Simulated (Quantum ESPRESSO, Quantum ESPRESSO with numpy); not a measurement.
Entries from a set of simulations; values are calculated unless marked as measured.

```
Band extrema and thermoelectric coefficients of CsLiH2 (invented, alpha-NaFeO2 t
1.0
     1.80057    1.03956    6.35211
    -1.80057    1.03956    6.35211
     0.00000   -2.07912    6.35211
Li Cs H
1 1 2
Direct
  0.00000 0.00000 0.00000
  0.50000 0.50000 0.50000
  0.27516 0.27516 0.27516
  0.72484 0.72484 0.72484
# method: DFT PBEsol, scalar-relativistic, plane waves, GBRV ultrasoft pseudopotentials
# program: Quantum ESPRESSO 7.5 and Quantum ESPRESSO with numpy post-processing
# settings of one run: cutoff 45 Ry, 9×9×9 k-mesh, fixed occupations, SCF threshold 1.00e-11 Ry
# cost: 8 runs, 20 min in all on 4 MPI ranks of Arm Neoverse V1, shared host (the runs of this entry)
# notes: The structure was built from a prototype and need not be the compound’s stable phase. Semilocal functionals usually give gaps that are too small, and light masses that are too light along with them. Spin–orbit coupling is left out, which can shift and split bands of the heavier elements. The structure was built on a prototype and is not known to exist; its stability against other structures was not tested. A zone-centre mode is imaginary: this structure is unstable and would distort. An elastic constant combination is negative: this structure is mechanically unstable.
# gap: 1.670 eV, indirect
# valence-band maximum: k = (0.12, 0.12, 0.56)
# conduction-band minimum: F
# electron masses (mₑ): 0.277, 0.542, 4.43
# electron valleys: 3
# hole masses (mₑ): 0.281, 1.97, 2.06
# hole valleys: 6
# Seebeck coefficient at 300 K, n-type 1e19 cm⁻³ (x, y, z): -400, -400, -343 µV/K
# Seebeck coefficient at 300 K, p-type 1e19 cm⁻³ (x, y, z): 456, 456, 462 µV/K
```

[Launcher and loader lines and one remark on files are left out of these logs.]

[Logs are printed without paths, hosts, clocks, repeated set-up lines and the standing remarks that a program may print on its own settings, such as how far it seeks lower states.]

[Hosts, paths, dates, database ids (printed as entryN), source tags and the programs' standing remarks are cut or masked in the printed files.]
